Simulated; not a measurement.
# Al/BaSnO3/FeCo: conductance against the thickness of the layer

How fast does the current through Al/BaSnO3/FeCo fall with each added layer? The lower electrode is Al fcc(001) sqrt2 x sqrt2, the upper one FeCo B2(001) sqrt2 x sqrt2; the barrier is BaSnO3 perovskite(001) (SnO2 and BaO faces). In the first transport cell, after relaxation, the nearest pair of electrode and barrier is Al–O at 1.86 Å, along the normal, at the lower face and Co–O at 2.91 Å, along the normal, at the upper one. A cell of one octahedron a layer forbids their tilts. All share a net of side 4.19 Å, which strains the lower electrode by +3.7 %, the upper one by +4.3 % and the barrier by +0.0 %, against typed lattice constants near PBE's. The first steps treat the bulk electrodes alone.

Main program and level: unnamed code; PBE DFT, plane waves, PAW files, in the first sound run; inputs show where later runs differ.

## Step 1: Starting point

The structure is tetragonal, space group I4/mmm (No. 139). The conventional cell has a = 2.963 Å, b = 2.963 Å, c = 3.935 Å, α = 90.00°, β = 90.00°, γ = 90.00°. Nearest to Al lie 12 Al at 2.87 to 2.96 Å.

## Step 2: The strained electrode, electrode Al fcc(001) sqrt2 x sqrt2, k-mesh 8×8×8

The electrode is held to the junction's net and relaxed along the normal; its spacing is used for the ideal lead layers.

File input.yaml:

```yaml
crystal:
  lattice:
    - [4.19, 0.0, 0.0]
    - [0.0, 4.19, 0.0]
    - [0.0, 0.0, 3.935]
  atoms:
    - { symbol: Al, position: [0.0, 0.0, 0.0] }
    - { symbol: Al, position: [0.5, 0.5, 0.0] }
    - { symbol: Al, position: [0.5, 0.0, 0.5] }
    - { symbol: Al, position: [0.0, 0.5, 0.5] }
kpoints:
  mp_grid: { grid: [8, 8, 8] }
scf:
  occupations: { method: fermi_dirac, width: 0.1 }
  max_iter: 150
hamiltonian:
  xc: pbe
relax:
  f_tol: 0.01
  max_steps: 40
  cell: { fix: [a, b, angles] }
```

Command:

```bash
$ dft run input.yaml --threads 8 --pin off --max-ram 40960MiB --backend cuda --events-out ev --progress --plain --runs-dir out
```

Numbers of over 12 decimals in the logs are rounded to 6 here.

What it wrote:

```text
Engine: dft, aarch64-unknown-linux-gnu
Pseudopotentials: kind: paw
Pseudopotential: Al, paw, valence charge 3, recommended cutoff 420 eV (normal), Al.paw
Functional definition: PBE
  parameter kappa = 0.804
  parameter beta = 0.066725
  exchange = pbe_x(kappa = kappa, mu = beta*pi^2/3)
  correlation = pbe_c(beta = beta)
device memory: the entry about to start is reckoned to put 1.5 GiB on a device that reports 182.5 GiB free
GPU FFT provider: cuFFT
GPU libraries: cuBLAS 13.8.1, cuFFT 12.4.0, cuSOLVER 12.3.2
GPU matrix products: emulated (plane waves: as basis.precision tells), large ones in fixed point in workspaces of 1.00 GiB
Crystal: 4 atoms, lattice volume = 69.083 Å³
Basis set: ecut = 420 eV, 1337 PW (Γ), exchange–correlation on 60×60×54 points (8 copies of the dense FFT grid, shifted against one another)
Bands: 10, of which v1, the nominal top of the filled ones, is band 6 counted from 1 (5 counted from 0)
Symmetry: 64 space group operations
Space group: I4/mmm (ITA 139), of the structure as read, at distance tolerance 4.1e-5 Å
k-points: 75 of 512
Non-local potential: Al, projectors of the file, l = 0: 2, l = 1: 2, l = 2: 1
PAW form: soft (Blöchl's): semilocal exchange-correlation on the pseudo side does not see the compensation charge
PAW one-centre angular grid: Al, 110 points (default); XC on 64 Gauss nodes
Initial density: superposition of atomic densities (neutral atoms: chi_scale 0, normalization atom), corrected by the library's trained network
Initial wavefunctions: pseudopotential atomic-orbital guess
GPU buffer pool allocated for 24300 grid points (all kernels)
GPU transforms: local potential and band sums: pruned to the plane-wave sphere, on 30×30×27
Functional: x = pbe(κ = 0.804, μ = 0.219515), c = pbe(β = 0.066725)
device memory: the entry about to start is reckoned to put 1.5 GiB (of the 1.6 GiB reckoned in all, the device holds 0.1 GiB already) on a device that reports 182.5 GiB free
SCF iter   1: F=—  HF=-2149.980506 eV  |F-HF|=—  |Δ(HF+E_count)|=         —  Δρ=4.11e-4  dr2=3.80e-5  ethr=1.77e-3  ⟨swp⟩=6.8  Hψ=13303  notcnv=0
automatic band count: the SCF goes on with 14 bands, as 10 were too few: the levels above may hold too much charge
preconditioner: auto → none  [metal: Δε(μ)=0.030 eV  Ē_g=8.519 eV  σ=0.100 eV  W_gap=0.08  n_scr=6 (ndim 8)  ℏωp=15.5 eV  f_vac=0.000  D(μ)=1.64/eV (n_scr^D=6)  sad-step TF]
SCF iter   2: F=—  HF=-2149.980591 eV  |F-HF|=—  |Δ(HF+E_count)|=   8.55e-5  Δρ=2.34e-4  dr2=1.42e-5  ethr=3.17e-7  ⟨swp⟩=2.1  Hψ=1940  notcnv=0
SCF iter   3: F=—  HF=-2149.980746 eV  |F-HF|=—  |Δ(HF+E_count)|=   1.55e-4  Δρ=1.69e-5  dr2=1.47e-7  ethr=1.18e-7  ⟨swp⟩=2.3  Hψ=1518  notcnv=0
iter 4 did not close the SCF: its close was put off for the readings that it lacked (scf_convergence_deferred on its scf_iter line)
SCF iter   4: F=-2149.980746 eV  HF=-2149.980746 eV  |F-HF|=1.98e-9  |Δ(HF+E_count)|=   2.91e-8  Δρ=4.03e-6  dr2=6.63e-9  ethr=1.22e-9  ⟨swp⟩=1.9  Hψ=1353  notcnv=0
iter 5 did not close the SCF: its close was put off for the readings that it lacked (scf_convergence_deferred on its scf_iter line)
SCF iter   5: F=-2149.980746 eV  HF=-2149.980746 eV  |F-HF|=2.73e-12  |Δ(HF+E_count)|=   2.10e-9  Δρ=3.30e-7  dr2=6.60e-11  ethr=5.53e-11  ⟨swp⟩=1.2  Hψ=1122  notcnv=0
SCF iter   6: F=-2149.980746 eV  HF=-2149.980746 eV  |F-HF|=1.36e-12  |Δ(HF+E_count)|=  5.78e-11  Δρ=3.63e-8  dr2=1.05e-12  ethr=1.00e-12  ⟨swp⟩=1.0  Hψ=2400  notcnv=0
SCF 1 converged in 6 iterations: F = -2149.980746 eV  dr2 = 1.05e-12
  greatest PAW one-centre occupation: 0.449 electrons in one spin orbital (limit 2), on the Al atom at site 3 (counted from 0), in its partial waves of l = 0
relax step   1: F+E_penalty+E_count = -2149.98074616 eV  Δ(F+E_penalty+E_count) = +0.000e0 eV  max|allowed force component| = 1.018e-26 eV/Å  Δτ_max = 0.0000 Å  P = -2.898 GPa  Ω = 69.083 Å³  fix = [a, b, alpha, beta, gamma]  reactions: a -4.269, b -4.269 GPa  (6 SCF iters, dr2 threshold 1.00e-7 eV, accepted)
device memory: the entry about to start is reckoned to put 1.6 GiB on a device that reports 182.5 GiB free
GPU FFT provider: cuFFT
GPU libraries: cuBLAS 13.8.1, cuFFT 12.4.0, cuSOLVER 12.3.2
GPU matrix products: emulated (plane waves: as basis.precision tells), large ones in fixed point in workspaces of 1.00 GiB
Crystal: 4 atoms, lattice volume = 68.976 Å³
Bands: 14, of which v1, the nominal top of the filled ones, is band 6 counted from 1 (5 counted from 0)
Initial density: handed on by an earlier stage of this run
Initial wavefunctions: those handed on with the density
GPU buffer pool allocated for 24300 grid points (all kernels)
GPU transforms: local potential and band sums: pruned to the plane-wave sphere, on 30×30×27
iter 1 solved again at ethr=6.57e-9 eV; its pass at ethr=3.10e-3 eV (dr2=7.88e-7 eV) is discarded
SCF iter   1: F=—  HF=-2149.980723 eV  |F-HF|=—  |Δ(HF+E_count)|=         —  Δρ=3.73e-5  dr2=9.78e-7  ethr=6.57e-9  ⟨swp⟩=2.1  Hψ=7225  notcnv=0
preconditioner: auto → none  [metal: Δε(μ)=0.010 eV  Ē_g=8.527 eV  σ=0.100 eV  W_gap=0.02  n_scr=6 (ndim 8)  ℏωp=15.5 eV  f_vac=0.000  D(μ)=1.65/eV (n_scr^D=6)]
SCF iter   2: F=—  HF=-2149.980842 eV  |F-HF|=—  |Δ(HF+E_count)|=   1.19e-4  Δρ=1.87e-5  dr2=2.35e-7  ethr=6.57e-9  ⟨swp⟩=2.0  Hψ=1507  notcnv=0
SCF iter   3: F=-2149.980842 eV  HF=-2149.980842 eV  |F-HF|=1.31e-10  |Δ(HF+E_count)|=   2.60e-7  Δρ=6.44e-7  dr2=1.66e-10  ethr=5.09e-10  ⟨swp⟩=3.2  Hψ=2327  notcnv=0
SCF 2 converged in 3 iterations: F = -2149.980842 eV  dr2 = 1.66e-10
relax step   2: F+E_penalty+E_count = -2149.98084211 eV  Δ(F+E_penalty+E_count) = -9.596e-5 eV  max|allowed force component| = 3.049e-26 eV/Å  Δτ_max = 0.0000 Å  P = -2.790 GPa  Ω = 68.976 Å³  energy of the carried Pulay correction = +4.181e-5 eV  fix = [a, b, alpha, beta, gamma]  reactions: a -4.182, b -4.182 GPa  (3 SCF iters, dr2 threshold 6.11e-8 eV, accepted)
device memory: the entry about to start is reckoned to put 1.6 GiB on a device that reports 182.5 GiB free
GPU FFT provider: cuFFT
GPU libraries: cuBLAS 13.8.1, cuFFT 12.4.0, cuSOLVER 12.3.2
GPU matrix products: emulated (plane waves: as basis.precision tells), large ones in fixed point in workspaces of 1.00 GiB
Initial wavefunctions: pseudopotential atomic-orbital guess (no wavefunctions were taken with the density)
GPU buffer pool allocated for 24300 grid points (all kernels)
GPU transforms: local potential and band sums: pruned to the plane-wave sphere, on 30×30×27
iter 1 solved again at ethr=2.66e-9 eV; its pass at ethr=3.10e-3 eV (dr2=3.19e-7 eV) is discarded
SCF iter   1: F=—  HF=-2149.980679 eV  |F-HF|=—  |Δ(HF+E_count)|=         —  Δρ=2.65e-6  dr2=1.63e-9  ethr=2.66e-9  ⟨swp⟩=2.9  Hψ=9918  notcnv=0
preconditioner: auto → none  [metal: Δε(μ)=0.010 eV  Ē_g=8.528 eV  σ=0.100 eV  W_gap=0.02  n_scr=6 (ndim 8)  ℏωp=15.5 eV  f_vac=0.000  D(μ)=1.65/eV (n_scr^D=6)]
SCF iter   2: F=—  HF=-2149.980799 eV  |F-HF|=—  |Δ(HF+E_count)|=   1.20e-4  Δρ=9.64e-7  dr2=1.20e-10  ethr=1.36e-11  ⟨swp⟩=3.0  Hψ=1957  notcnv=0
SCF iter   3: F=—  HF=-2149.980799 eV  |F-HF|=—  |Δ(HF+E_count)|=  4.38e-10  Δρ=5.72e-7  dr2=4.21e-11  ethr=1.00e-12  ⟨swp⟩=4.4  Hψ=4457  notcnv=0
SCF iter   4: F=-2149.980799 eV  HF=-2149.980799 eV  |F-HF|=4.55e-13  |Δ(HF+E_count)|=  2.51e-10  Δρ=1.83e-8  dr2=1.49e-13  ethr=1.00e-12  ⟨swp⟩=3.4  Hψ=2362  notcnv=0
SCF 3 converged in 4 iterations: F = -2149.980799 eV  dr2 = 1.49e-13
relax step   3: F+E_penalty+E_count = -2149.98079867 eV  Δ(F+E_penalty+E_count) = +4.345e-5 eV  max|allowed force component| = 2.019e-28 eV/Å  Δτ_max = 0.0000 Å  P = -2.791 GPa  Ω = 68.976 Å³  fix = [a, b, alpha, beta, gamma]  reactions: a -4.182, b -4.182 GPa  stress off target by 9.08e-3 GPa on what of the cell is left free  SCF on the basis re-selected at this cell (its energy is not comparable with the rows above)  (4 SCF iters)
basis re-selected at this cell: Δ(F+E_penalty+E_count) = +4.345e-5 eV, ΔP = -0.001 GPa vs the last step (what re-selecting the basis moved, of the pressure what is left beyond the Pulay correction that the steps carried, after the strain that the cell walked since its last selection, with what the two solves' SCF thresholds leave and, on support functions, any second-order correction that the steps lacked; it is no m [...]
SCF converged after 4 iterations
Free energy (F): -2149.980799 eV
Harris-Foulkes:  -2149.980799 eV  (|F-HF|=4.55e-13)
Internal energy: -2149.926065 eV  (E = F + TS)
E sigma→0 (E₀):  -2149.953432 eV
Entropy (-TS):   -0.054734 eV (-13.683 meV/atom)
Fermi energy:    7.482791 eV
--- Per-component energies (eV) ---
  E_band       = 38.331534
  E_kinetic    = 88.435617
  E_local      = 36.762299  (includes V_loc(G=0)·N_el)
  E_nonlocal   = 41.107095
  E_hartree    = 0.379890
  E_xc         = -157.784602
  E_vxc        = -114.324424  (∫ρ·V_xc dr)
  E_paw        = -1869.070377  (= ΣΔE_a)
  E_vpaw       = -14.408826  (= ΣTr[D̂ρ^β])
  E_aug_tail   = -0.000008  (compensation charges beyond the density's cutoff)
  E_ewald      = -289.755979
  E_smearing   = -0.054734  (= −TS)
  E_closure    = 0.000000  (closes the sum)
  Σ components = -2149.980799   (vs F -2149.980799, Δ=0.00e0)
--- Forces (eV/Å), atoms counted from 1 ---
  atom   1  Al    -0.00000000     0.00000000     0.00000000
  atom   2  Al    -0.00000000    -0.00000000     0.00000000
  atom   3  Al    -0.00000000    -0.00000000     0.00000000
  atom   4  Al     0.00000000     0.00000000     0.00000000
  max |Σ_I F_I| component: 5.05e-28 eV/Å
--- Stress (GPa, compression-positive) ---
       -4.182052       0.000000       0.000000
        0.000000      -4.182052       0.000000
        0.000000       0.000000      -0.009078
  P = ⅓ Tr σ = -2.7911 GPa (-27.911 kbar)
--- Band table (eV; the first three rows and the last of 75) ---
  k-point 0: bands = [... 2 lower, 4.3923, 5.3165, 5.4623, 5.4623, 6.7783, 12.1438, 12.1438, 12.2453, ... 4 higher]
  k-point 1: bands = [... 2 lower, 4.5301, 4.5301, 5.6090, 5.6090, 8.5703, 11.1639, 11.1639, 12.1461, ... 4 higher]
  k-point 2: bands = [... 2 lower, 4.9440, 4.9440, 6.0455, 6.0455, 9.3685, 9.3685, 10.5801, 10.5801, ... 4 higher]
  k-point 74: bands = [... 2 lower, 3.0879, 3.0879, 3.1873, 3.1873, 3.1873, 3.1873, 17.7190, 17.7190, ... 4 higher]
--- Relaxed structure (2 steps of the walk, 2 accepted, 1 SCFs on fresh bases) ---
  F+E_penalty+E_count = -2149.98079867 eV   max|allowed force component| = 2.019e-28 eV/Å   (the final SCF, on the basis selected at the relaxed cell)
  cell:  # Å, volume = 68.9765 Å³
    - [4.19, 0, 0]
    - [0, 4.19, 0]
    - [0, 0, 3.928918]
  atoms:
    - { symbol: Al, position: [0.0, 0.0, 0.0] }
    - { symbol: Al, position: [0.5, 0.5, 0.0] }
    - { symbol: Al, position: [0.5, 0, 0.500000] }
    - { symbol: Al, position: [0, 0.5, 0.500000] }
```

The job ended after 1.9 s (1 × NVIDIA GB200 with 8 threads of Arm Neoverse V2, shared host; peak memory 1.1 GiB; 3.2 s of CPU time).

The steps of the relaxation:

```csv
step,energy less that of the first step (eV),largest force component (eV/Å),pressure (GPa),volume (Å³)
1,0.0000,0.0000,-2.90,69.08
2,-0.0001,0.0000,-2.79,68.98
3*,-0.0001,0.0000,-2.79,68.98
```

Relaxation steps marked * repeat the geometry before them on a plane-wave basis chosen anew for their cell, so energy and pressure can jump there.

The run keeps the 64 symmetry operations that it works with, so distortions that break them were not tested.

```csv
cell as run,before,after,change
a (Å),4.190,4.190,+0.0 %
b (Å),4.190,4.190,+0.0 %
c (Å),3.935,3.929,-0.2 %
volume (Å³/atom),17.27,17.24,-0.2 %
```

The relaxed structure:

```xyz
4
Lattice="4.1900 0.0000 0.0000 0.0000 4.1900 0.0000 0.0000 0.0000 3.9289" Properties=species:S:1:pos:R:3 pbc="T T T"
Al    0.0000    0.0000    0.0000
Al    2.0950    2.0950    0.0000
Al    2.0950    0.0000    1.9645
Al    0.0000    2.0950    1.9645
```

Numbers from this step:

```yaml
free_energy: -2149.9808 eV
fermi_energy: 7.483 eV
pressure: -2.791 GPa
```

The cell shrank by 0.2 % in volume.

[end of part 1 of 6]

[Logs are printed without paths, hosts, clocks, repeated set-up lines and the standing remarks that a program may print on its own settings, such as how far it seeks lower states.]

[Hosts, paths, dates, database ids (printed as entryN), source tags and the programs' standing remarks are cut or masked in the printed files.]
